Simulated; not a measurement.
## What In2O (built on the sites of a database entry of Al2O) distorts into

Wanted: the energy along a soft mode of In2O (built on the sites of a database entry of Al2O) and the structure at the end.

Main program and level: unnamed code; DFT PBE+D4, scalar-relativistic, plane waves, PAW.

The structure was built from a prototype and need not be the compound's stable phase.

## 1. Starting point

The structure is cubic, space group Fm-3m (No. 225). Conventional cell: a = 6.338 Å, b = 6.338 Å, c = 6.338 Å, α = 90.00°, β = 90.00°, γ = 90.00°. In has 4 O at 2.74 Å nearest. Nearest to O lie 8 In at 2.74 Å. Farther neighbours and most contacts between anions are not listed.

## 2. Phonons on a q mesh

The cell comes from relaxations at this level that are not shown. Stability and thermal properties need the whole zone. Linear response on a 4×4×4 q mesh gives force constants as far as a supercell of that size would.

Contents of input.yaml:

```yaml
crystal:
  lattice:
    - [0.0, 3.1691648939, 3.1691648939]
    - [3.1691648939, 0.0, 3.1691648939]
    - [3.1691648939, 3.1691648939, 0.0]
  atoms:
    - { symbol: In, position: [0.25, 0.25, 0.25] }
    - { symbol: In, position: [0.75, 0.75, 0.75] }
    - { symbol: O, position: [0.0, 0.0, 0.0] }
kpoints:
  mp_grid: { grid: [12, 12, 12] }
hamiltonian:
  xc: pbe
  dispersion: d4
scf:
  occupations: { method: methfessel_paxton, width: 0.2 }
output:
  eigenvalues: true
phonons:
  method: dfpt
  qmesh: [4, 4, 4]
  temperatures: { t_max: 1000, t_step: 50 }
  qpath:
    path:
      - [[0.0, 0.0, 0.0], [0.5, 0.0, 0.5], [0.625, 0.25, 0.625]]
      - [[0.375, 0.375, 0.75], [0.0, 0.0, 0.0], [0.5, 0.5, 0.5], [0.5, 0.25, 0.75], [0.5, 0.0, 0.5]]
    npoints: 10
```

The run is started by

```sh
dft run input.yaml --threads 8 --pin off --max-ram 14336MiB --backend cpu --events-out ev --progress --plain --runs-dir out
```

Numbers of over 12 decimals in the logs are rounded to 6 here.

Output:

```text
Warning: phonons: the dynamical matrix that this run interpolates holds no multipole term above the dipole-dipole one, and a site of this crystal is no centre of inversion, so its interpolated transverse optical and acoustic branches and sound speeds can stay off near Gamma, and the density of states and the thermodynamics with them. What a run solves at a wave vector of phonons.qpoints, Gamma apart, where the deck admits one, is free of this, and under fd what a larger phonons.supercell samples
Engine: dft, x86_64-unknown-linux-gnu
Pseudopotentials: kind: paw
Pseudopotential: In, paw, valence charge 13, recommended cutoff 420 eV (normal), In.paw
Pseudopotential: O, paw, valence charge 6, recommended cutoff 420 eV (normal), O.paw
Functional definition: PBE
  parameter kappa = 0.804
  parameter beta = 0.066725
  exchange = pbe_x(kappa = kappa, mu = beta*pi^2/3)
  correlation = pbe_c(beta = beta)
Crystal: 3 atoms, lattice volume = 63.660 Å³
Basis set: ecut = 420 eV, 1243 PW (Γ), exchange–correlation on 60×60×60 points (8 copies of the dense FFT grid, shifted against one another)
Bands: 20, of which v1, the nominal top of the filled ones, is band 16 counted from 1 (15 counted from 0)
Symmetry: 48 space group operations
k-points: 72 of 1728
Non-local potential: In, projectors of the file, l = 0: 2, l = 1: 2, l = 2: 2, l = 3: 2
Non-local potential: O, projectors of the file, l = 0: 2, l = 1: 2, l = 2: 1
PAW form: soft (Blöchl's): semilocal exchange-correlation on the pseudo side does not see the compensation charge
PAW one-centre angular grid: In, 590 points (default); XC on 64 Gauss nodes
PAW one-centre angular grid: O, 110 points (default); XC on 64 Gauss nodes
Initial density: superposition of atomic densities (neutral atoms: chi_scale 0, normalization atom), corrected by the library's trained network
Initial wavefunctions: pseudopotential atomic-orbital guess
Functional: x = pbe(κ = 0.804, μ = 0.219515), c = pbe(β = 0.066725)
SCF iter   1: F=—  HF=-11761.941182 eV  |F-HF|=—  |Δ(HF+E_count)|=         —  Δρ=1.98e-3  dr2=4.25e-3  ethr=1.77e-3  ⟨swp⟩=5.2  Hψ=6385  notcnv=0
preconditioner: auto → Kerker (q_TF=auto, 2.433 Å⁻¹)  [metal: Δε(μ)=0.026 eV  Ē_g=14.243 eV  σ=0.200 eV  W_gap=0.11  n_scr=14 (ndim 8)  ℏωp=26.3 eV  f_vac=0.007  D(μ)=1.32/eV (n_scr^D=8)]
SCF iter   2: F=—  HF=-11761.939478 eV  |F-HF|=—  |Δ(HF+E_count)|=   1.70e-3  S|Δr|=    0.00e0  Δρ=1.40e-3  dr2=1.69e-3  ethr=1.33e-5  ⟨swp⟩=2.2  Hψ=2805  notcnv=0
SCF iter   3: F=—  HF=-11761.939737 eV  |F-HF|=—  |Δ(HF+E_count)|=   2.58e-4  S|Δr|=    0.00e0  Δρ=5.48e-4  dr2=4.00e-4  ethr=5.29e-6  ⟨swp⟩=1.1  Hψ=1444  notcnv=0
SCF iter   4: F=—  HF=-11761.939775 eV  |F-HF|=—  |Δ(HF+E_count)|=   3.79e-5  S|Δr|=    0.00e0  Δρ=2.95e-4  dr2=1.28e-4  ethr=1.25e-6  ⟨swp⟩=2.1  Hψ=2478  notcnv=0
SCF iter   5: F=—  HF=-11761.939821 eV  |F-HF|=—  |Δ(HF+E_count)|=   4.64e-5  S|Δr|=    0.00e0  Δρ=9.93e-5  dr2=8.46e-6  ethr=4.01e-7  ⟨swp⟩=2.6  Hψ=2535  notcnv=0
SCF iter   6: F=—  HF=-11761.939825 eV  |F-HF|=—  |Δ(HF+E_count)|=   4.20e-6  S|Δr|=    0.00e0  Δρ=2.21e-5  dr2=4.76e-7  ethr=2.64e-8  ⟨swp⟩=3.0  Hψ=2593  notcnv=0
SCF iter   7: F=—  HF=-11761.939825 eV  |F-HF|=—  |Δ(HF+E_count)|=   2.05e-7  S|Δr|=    0.00e0  Δρ=6.49e-6  dr2=2.31e-8  ethr=1.49e-9  ⟨swp⟩=2.0  Hψ=2523  notcnv=0
SCF iter   8: F=—  HF=-11761.939825 eV  |F-HF|=—  |Δ(HF+E_count)|=   5.83e-9  S|Δr|=    0.00e0  Δρ=2.39e-6  dr2=1.96e-9  ethr=7.22e-11  ⟨swp⟩=2.0  Hψ=2066  notcnv=0
SCF iter   9: F=—  HF=-11761.939825 eV  |F-HF|=—  |Δ(HF+E_count)|=  7.95e-10  S|Δr|=    0.00e0  Δρ=2.11e-7  dr2=1.79e-11  ethr=6.14e-12  ⟨swp⟩=2.0  Hψ=2346  notcnv=0
SCF iter  10: F=-11761.939825 eV  HF=-11761.939825 eV  |F-HF|=5.46e-12  |Δ(HF+E_count)|=  2.36e-11  S|Δr|=    0.00e0  Δρ=2.67e-8  dr2=3.09e-13  ethr=1.00e-12  ⟨swp⟩=5.8  Hψ=6087  notcnv=0
SCF 1 converged in 10 iterations: F = -11761.939825 eV  dr2 = 3.09e-13
  greatest PAW one-centre occupation: 0.983 electrons in one spin orbital (limit 2), on the In atom at site 1 (counted from 0), in its partial waves of l = 2
Initial density: read from a saved state, or passed on in memory by an earlier SCF of this step, an earlier step, the calling program or the single point that the run made first
iter 1 solved again at ethr=9.85e-8 eV; its pass at ethr=3.10e-3 eV (dr2=3.15e-5 eV) is discarded
SCF iter   1: F=—  HF=-11761.939824 eV  |F-HF|=—  |Δ(HF+E_count)|=         —  Δρ=4.54e-7  dr2=6.74e-11  ethr=9.85e-8  ⟨swp⟩=3.1  Hψ=10482  notcnv=0
eigensolver tolerance schedule: the retry pair's looser diagonalisation over-reported the residual by 467744.80 of it (diagonalisation noise at an unbounded share of the residual, at the tolerance the schedule requests for it); recorded, not acted on — ethr = c·dr2/N_el stays at c = 1.0e-1
preconditioner: auto → LDOS  [metal: Δε(μ)=0.026 eV  Ē_g=14.225 eV  σ=0.200 eV  W_gap=0.11  n_scr=14 (ndim 8)  ℏωp=26.3 eV  f_vac=0.016  D(μ)=1.29/eV (n_scr^D=8)  β→1.0]
SCF iter   2: F=—  HF=-11761.939825 eV  |F-HF|=—  |Δ(HF+E_count)|=   8.78e-7  S|Δr|=    0.00e0  Δρ=8.01e-7  dr2=2.44e-10  ethr=1.00e-12  ⟨swp⟩=3.6  Hψ=3681  notcnv=0
SCF iter   3: F=—  HF=-11761.939825 eV  |F-HF|=—  |Δ(HF+E_count)|=  1.16e-10  S|Δr|=    0.00e0  Δρ=2.78e-7  dr2=2.62e-11  ethr=1.00e-12  ⟨swp⟩=2.0  Hψ=2160  notcnv=0
SCF iter   4: F=—  HF=-11761.939825 eV  |F-HF|=—  |Δ(HF+E_count)|=  1.09e-11  S|Δr|=    0.00e0  Δρ=1.89e-7  dr2=1.21e-11  ethr=1.00e-12  ⟨swp⟩=1.0  Hψ=1440  notcnv=0
SCF iter   5: F=-11761.939825 eV  HF=-11761.939825 eV  |F-HF|=5.46e-12  |Δ(HF+E_count)|=  7.28e-12  S|Δr|=    0.00e0  Δρ=4.94e-8  dr2=7.93e-13  ethr=1.00e-12  ⟨swp⟩=2.4  Hψ=3309  notcnv=0
SCF 2 converged in 5 iterations: F = -11761.939825 eV  dr2 = 7.93e-13
phonons: the bands overlap, so this run is a metal and interpolates without the dipole-dipole term. If the crystal is really an insulator or semiconductor, its LO-TO splitting is missing
NSCF: frozen V_eff on 72 k-points
NSCF: frozen V_eff on 163 k-points
DFPT response loops at q = (0, 0, 0) (fractional): preconditioner auto → Kerker (q_TF=auto, 2.433 Å⁻¹) (partly filled bands, converged f_vac=0.016); β = 1.00, the filter's whole step (`scf.mixing.beta` (0.50) is not read by the response loops under this deck's `scf.mixing.preconditioner`; to damp them name `kerker` or `kerker_dos`, under which they read `scf.mixing.beta`, and type it under 1.00, their step now; both keys bind the ground state too); Broyden in place of MSR1
NSCF: frozen V_eff on 1872 k-points
DFPT response loops at q = (0, 0, 0.25) (fractional): mixed as the last ones told, above
NSCF: frozen V_eff on 952 k-points
DFPT response loops at q = (0, 0, -0.5) (fractional): mixed as the last ones told, above
NSCF: frozen V_eff on 1020 k-points
DFPT response loops at q = (0, 0.25, 0.25) (fractional): mixed as the last ones told, above
NSCF: frozen V_eff on 3456 k-points
DFPT response loops at q = (0, 0.25, -0.5) (fractional): mixed as the last ones told, above
NSCF: frozen V_eff on 1872 k-points
DFPT response loops at q = (0, 0.25, -0.25) (fractional): mixed as the last ones told, above
NSCF: frozen V_eff on 560 k-points
DFPT response loops at q = (0, -0.5, -0.5) (fractional): mixed as the last ones told, above
NSCF: frozen V_eff on 1020 k-points
DFPT response loops at q = (0.25, -0.5, -0.25) (fractional): mixed as the last ones told, above
SCF converged after 10 iterations
Stability not checked: this state was not tested for a lower state beside it, because cold or Methfessel-Paxton smearing, or corrected tetrahedra, fill the levels in a way that the test cannot read (fill_not_monotonic; see scf.lower_state_search)
Free energy (F): -11761.939825 eV
Harris-Foulkes:  -11761.939825 eV  (|F-HF|=5.46e-12)
Internal energy: -11761.942175 eV  (E = F + TS)
E sigma→0 (E₀):  -11761.940413 eV
Entropy (-TS):   0.002350 eV (0.783 meV/atom)
Fermi energy:    8.731511 eV
--- Per-component energies (eV) ---
  E_band       = -72.717214
  E_kinetic    = 652.555808
  E_local      = -2574.683497  (includes V_loc(G=0)·N_el)
  E_nonlocal   = 780.398301
  E_hartree    = 995.183132
  E_xc         = -505.744301
  E_vxc        = -293.642357  (∫ρ·V_xc dr)
  E_paw        = -8458.420508  (= ΣΔE_a)
  E_vpaw       = -627.714060  (= ΣTr[D̂ρ^β])
  E_aug_tail   = 0.002338  (compensation charges beyond the density's cutoff)
  E_ewald      = -2650.405780
  E_disp       = -0.827667  (pairwise vdW)
  E_smearing   = 0.002350  (= −TS)
  E_closure    = 0.000000  (closes the sum)
  Σ components = -11761.939825   (vs F -11761.939825, Δ=0.00e0)
--- Band table (eV; the first three rows and the last of 72) ---
  k-point 0: bands = [... 12 lower, 6.2380, 6.2380, 6.2380, 10.5573, 10.6754, 10.6754, 10.6754, 15.5330]
  k-point 1: bands = [... 12 lower, 6.2097, 6.2097, 6.2105, 9.4982, 10.7504, 10.7504, 11.7994, 15.2745]
  k-point 2: bands = [... 12 lower, 6.0433, 6.1365, 6.1365, 8.6939, 10.9478, 10.9478, 12.7020, 14.8039]
  k-point 71: bands = [... 12 lower, 3.3325, 4.7420, 8.3394, 8.3394, 8.8130, 9.2063, 13.5763, 13.5763]
--- Phonons (Γ-DFPT): 2 representative perturbations + reference (Σ response iterations 6) ---
  ASR residual: 3.987e-5 → 0.000e0 eV/Å²; symmetrization residual: 2.646e-6 eV/Å²
  pairwise dispersion correction: d4 (s6 = 1.0, s8 = 0.95948085, s9 = 1.0, a1 = 0.38574991, a2_bohr = 4.80688534), with the weights of each atom's references fixed at the reference crystal's, and the forces and stress that the weights' published response gives there kept as a pressure on the atom's counted neighbours (hamiltonian.dispersion)
  ASR residual per site (eV/Å²): 3.99e-5 3.99e-5 1.03e-5
  Γ frequencies (cm⁻¹): -119.13 -119.13 -119.13 0.00 0.00 0.00 103.03 103.03 103.03
--- Phonons (arbitrary-q DFPT): 8 irreducible q on the 4×4×4 mesh ---
  q = [0.0000, 0.0000, 0.0000] (star 1, of the zone-centre solve; hermiticity 2.17e-6, symmetrization 2.73e-12): -119.13 -119.13 -119.13 -0.00 0.00 0.00 103.03 103.03 103.03
  q = [0.0000, 0.0000, 0.2500] (star 8, 2 solved perturbations on 936 of 1728 k-point pairs; hermiticity 3.20e-6, symmetrization 5.79e-12): -178.00 -158.01 -158.01 29.24 29.24 45.58 95.09 95.09 99.76
  q = [0.0000, 0.0000, -0.5000] (star 4, 2 solved perturbations on 476 of 1728 k-point pairs; hermiticity 8.42e-7, symmetrization 9.46e-11): -277.29 -200.80 -200.80 64.20 64.20 72.07 72.07 76.19 85.01
  q = [0.0000, 0.2500, 0.2500] (star 6, 4 solved perturbations in 1608 linear systems a pass and spin channel, the states on 510 of 1728 k-point pairs; hermiticity 2.08e-6, symmetrization 1.70e-12): -207.39 -207.39 -53.01 -33.49 -33.49 59.24 83.85 110.27 110.27
  q = [0.0000, 0.2500, -0.5000] (star 24, 4 solved perturbations in 5328 linear systems a pass and spin channel, the states on 1728 of 1728 k-point pairs; hermiticity 1.89e-6, symmetrization 7.80e-11): -280.19 -229.74 -214.66 -30.41 -12.50 23.85 103.14 104.67 111.37
  q = [0.0000, 0.2500, -0.2500] (star 12, 4 solved perturbations in 2892 linear systems a pass and spin channel, the states on 936 of 1728 k-point pairs; hermiticity 1.50e-6, symmetrization 1.06e-12): -274.72 -221.96 -175.42 -42.54 61.60 70.82 75.46 81.17 115.26
  q = [0.0000, -0.5000, -0.5000] (star 3, 4 solved perturbations in 886 linear systems a pass and spin channel, the states on 280 of 1728 k-point pairs; hermiticity 1.42e-6, symmetrization 2.45e-10): -285.52 -285.52 -186.52 -56.60 -43.34 -43.34 115.05 115.05 125.21
  q = [0.2500, -0.5000, -0.2500] (star 6, 4 solved perturbations in 1544 linear systems a pass and spin channel, the states on 510 of 1728 k-point pairs; hermiticity 1.44e-6, symmetrization 1.27e-10): -279.70 -279.70 -229.66 -53.82 -45.04 71.66 71.66 118.20 123.03
  sum rule: each row above includes the acoustic sum rule's correction from the zone centre's row sums; it moved no ω² by more than (0.42 cm⁻¹)²
  mesh force constants: q→R imaginary residual 9.12e-18; ASR residual 3.987e-5 → 0.000e0 eV/Å²; symmetrization residual 2.665e-15 eV/Å²
  interpolated dispersion: 62 rows × 9 modes
  density of states and harmonic sums: on the 20×20×20 q-mesh, interpolated from the force constants of a 4×4×4 supercell (no non-analytic term)
  largest difference from the sums on the solved wave vectors: F 3.15e-2 eV, S 4.02e-5 and C_V 8.68e-6 eV/K
  zero-point energy: 0.023256 eV/cell   skipped modes (ω ≤ 0): 1129, of them read as no rigid motion or as one in doubt: 1126 (4.399e0 modes/cell left out, lowest -291.84 cm⁻¹)   left out of the sums: 4.89e-1 of the cell's modes: C_V's classical limit lies that fraction below 3 k_B per atom; for a crystal, a wire or a layer, F and S can be off by more, and a phonons.interpolated_qmesh denser along its periods is the remedy for the sampling
```

It took 3.2 min on 8 threads of Intel Xeon Platinum 8488C (Sapphire Rapids), shared host; peak memory 5.4 GiB; 24 min of CPU time.

Numbers from this step:

| Item | Value |
| --- | --- |
| volume per atom | 21.22 Å³ |
| gap on the k-mesh | 0 eV |
| sum-rule residual before enforcement | 3.99e-5 eV/Å² |
| lowest frequency on the path | -291.8 cm⁻¹ |
| point group | m-3m |
| highest frequency on the path or at a solved wavevector | 125.2 cm⁻¹ |
| highest optical mode at the zone centre (no LO-TO term) | 103.0 cm⁻¹ |
| lowest optical zone-centre mode | -119.1 cm⁻¹ |
| lowest mode on the q mesh (acoustic modes at Γ apart) | -285.5 cm⁻¹ |

Frequencies (cm⁻¹) solved at each irreducible wavevector; negative means imaginary. Frequencies by wavevector, by row:

| q in reciprocal lattice units | star | mode 1 | mode 2 | mode 3 | mode 4 | mode 5 | mode 6 | mode 7 | mode 8 | mode 9 |
| --- | --- | --- | --- | --- | --- | --- | --- | --- | --- | --- |
| 0 0 0 | 1 | -119.1 | -119.1 | -119.1 | 0 | 0 | 0 | 103 | 103 | 103 |
| 0 0 0.25 | 8 | -178 | -158 | -158 | 29.2 | 29.2 | 45.6 | 95.1 | 95.1 | 99.8 |
| 0 0 -0.5 | 4 | -277.3 | -200.8 | -200.8 | 64.2 | 64.2 | 72.1 | 72.1 | 76.2 | 85 |
| 0 0.25 0.25 | 6 | -207.4 | -207.4 | -53 | -33.5 | -33.5 | 59.2 | 83.8 | 110.3 | 110.3 |
| 0 0.25 -0.5 | 24 | -280.2 | -229.7 | -214.7 | -30.4 | -12.5 | 23.9 | 103.1 | 104.7 | 111.4 |
| 0 0.25 -0.25 | 12 | -274.7 | -222 | -175.4 | -42.5 | 61.6 | 70.8 | 75.5 | 81.2 | 115.3 |
| 0 -0.5 -0.5 | 3 | -285.5 | -285.5 | -186.5 | -56.6 | -43.3 | -43.3 | 115 | 115 | 125.2 |
| 0.25 -0.5 -0.25 | 6 | -279.7 | -279.7 | -229.7 | -53.8 | -45 | 71.7 | 71.7 | 118.2 | 123 |

Interpolated from a 4×4×4 q mesh. Phonon branches along the path, in cm⁻¹:

```
    point  branch 1  branch 2  branch 3  branch 4  branch 5  branch 6  branch 7  branch 8  branch 9
        Γ      -119      -119      -119         0         0         0       103       103       103
  halfway      -207      -207       -53       -34       -34        59        84       110       110
        X      -286      -286      -186       -57       -43       -43       115       115       125
  halfway      -288      -272      -209       -56       -38       -35       112       113       124
        U      -287      -253      -239       -54       -18        19       105       107       121
jump to K      -287      -253      -239       -54       -18        19       105       107       121
  halfway      -236      -167      -150       -34        55        64        80        86       112
        Γ      -119      -119      -119         0         0         0       103       103       103
  halfway      -178      -158      -158        29        29        46        95        95       100
        L      -277      -201      -201        64        64        72        72        76        85
  halfway      -286      -242      -207       -25       -10        72        73       105       110
        W      -280      -280      -230       -54       -45        72        72       118       123
  halfway      -291      -259      -227       -56       -44        12       104       117       124
        X      -286      -286      -186       -57       -43       -43       115       115       125
```

The phonon branches as a text plot (rows in cm⁻¹):

```
    117 |    *********************                    ***********
     99 |****   *        ****    ***************   ****     ***
     82 |   ****            ******            ******       *
     64 |    ***             ****             **************
     47 |   *              **   ****        ****   **       *
     30 |  *    *          *      ***     ****      **       *
     12 | *               *         **  ****         *
     -5 |**              *           ****             *
    -22 |  ****  *      ***      ****                 **      *
    -40 |    ************   *****                      **********
    -57 |      *    ********                             ********
    -75 |   *
    -92 |  *    *
   -109 | *                         **
   -127 |**      *                *********
   -144 |  *                    **  *      *
   -161 |   *     **           **           *
   -179 |    **     **       **   **        ***
   -196 |             *     *  * *             *******         **
   -214 |      *       *   *                 *     ** ***     *
   -231 |       *       * *  ** *             *      *   *** *
   -248 |        *       **                           **    **
   -266 |         **   **  **  *               **       *  *  *
   -283 |           ***********                  ****************
         Γ           X  U|K            Γ         L        W     X
```

Symmetry leaves 8 wavevectors to solve. The lowest mode among them, the acoustic zeros apart, lies at q = (0, -0.5, -0.5) and is imaginary, 285.5i cm⁻¹, so the energy falls along it. Between them the interpolated path dips to 292i cm⁻¹.

## 3. The mode frozen in, largest atomic shift 0 Å

The mode followed lies at q = (0, -0.5, -0.5) with frequency 285.5i cm⁻¹ and is 2-fold degenerate, the softest among the wavevectors solved. At small amplitude the distorted cell has space group no. 63 by a symmetry search on the positions. The undistorted cell that holds it gives the zero of energy on the same k mesh.

System of this step: In2O (built on the sites of a database entry of Al2O). Symmetry: Fm-3m, No. 225, cubic system. Conventional cell: a = 6.338 Å, b = 6.338 Å, c = 6.338 Å, α = 90.00°, β = 90.00°, γ = 90.00°. Nearest to In lie 4 O at 2.74 Å. Nearest to O lie 8 In at 2.74 Å. Farther neighbours and most contacts between anions are not listed.

Contents of input.yaml:

```yaml
crystal:
  lattice:
    - [0.0, -3.1691648939, -3.1691648939]
    - [0.0, 3.1691648939, -3.1691648939]
    - [6.3383297878, 0.0, 0.0]
  atoms:
    - { symbol: In, position: [0.0, 0.5, 0.75] }
    - { symbol: In, position: [0.5, 0.0, 0.25] }
    - { symbol: In, position: [0.0, 0.5, 0.25] }
    - { symbol: In, position: [0.5, 0.0, 0.75] }
    - { symbol: O, position: [0.0, 0.0, 0.0] }
    - { symbol: O, position: [0.5, 0.5, 0.5] }
kpoints:
  mp_grid: { grid: [8, 8, 6] }
hamiltonian:
  xc: pbe
  dispersion: d4
scf:
  occupations: { method: methfessel_paxton, width: 0.2 }
output:
  forces: true
  stress: true
  eigenvalues: true
```

Output:

```text
[...]
Crystal: 6 atoms, lattice volume = 127.319 Å³
Basis set: ecut = 420 eV, 2477 PW (Γ), exchange–correlation on 60×60×90 points (8 copies of the dense FFT grid, shifted against one another)
Bands: 39, of which v1, the nominal top of the filled ones, is band 32 counted from 1 (31 counted from 0)
Symmetry: 32 space group operations
[...]
k-points: 60 of 384
[...]
k-point 0: bands = [... 28 lower, 6.2444, 6.7754, 7.1032, 8.7999, 10.5566, 10.6747, 10.6747, 10.6757, ... 3 higher]
  k-point 1: bands = [... 28 lower, 6.3101, 6.8706, 7.0850, 9.0639, 9.3705, 10.6932, 10.6932, 11.2018, ... 3 higher]
  k-point 2: bands = [... 28 lower, 6.4900, 6.9613, 7.1614, 8.3914, 9.8725, 10.7641, 10.7641, 11.0633, ... 3 higher]
  k-point 59: bands = [... 28 lower, 8.3425, 8.3425, 8.3425, 8.3425, 8.8128, 8.8128, 9.2092, 9.2092, ... 3 higher]
[key lines of the parts left out:]
SCF converged after 7 iterations
Free energy (F): -23523.880884 eV
Fermi energy:    8.733556 eV
P = ⅓ Tr σ = -0.0099 GPa (-0.099 kbar)
```

Run time: 1.5 s. Hardware: 8 threads; peak memory 0.73 GiB; 10 s of CPU time.

Numbers from this step:

```
pressure                         : -0.009874 GPa
energy from the undistorted cell : 0 meV/atom
```

The run ends at a pressure of -0.01 GPa.

(Continued in part 2 of 3.)

[Logs are printed without paths, hosts, clocks, repeated set-up lines and the standing remarks that a program may print on its own settings, such as how far it seeks lower states.]

[Hosts, paths, dates, database ids (printed as entryN), source tags and the programs' standing remarks are cut or masked in the printed files.]
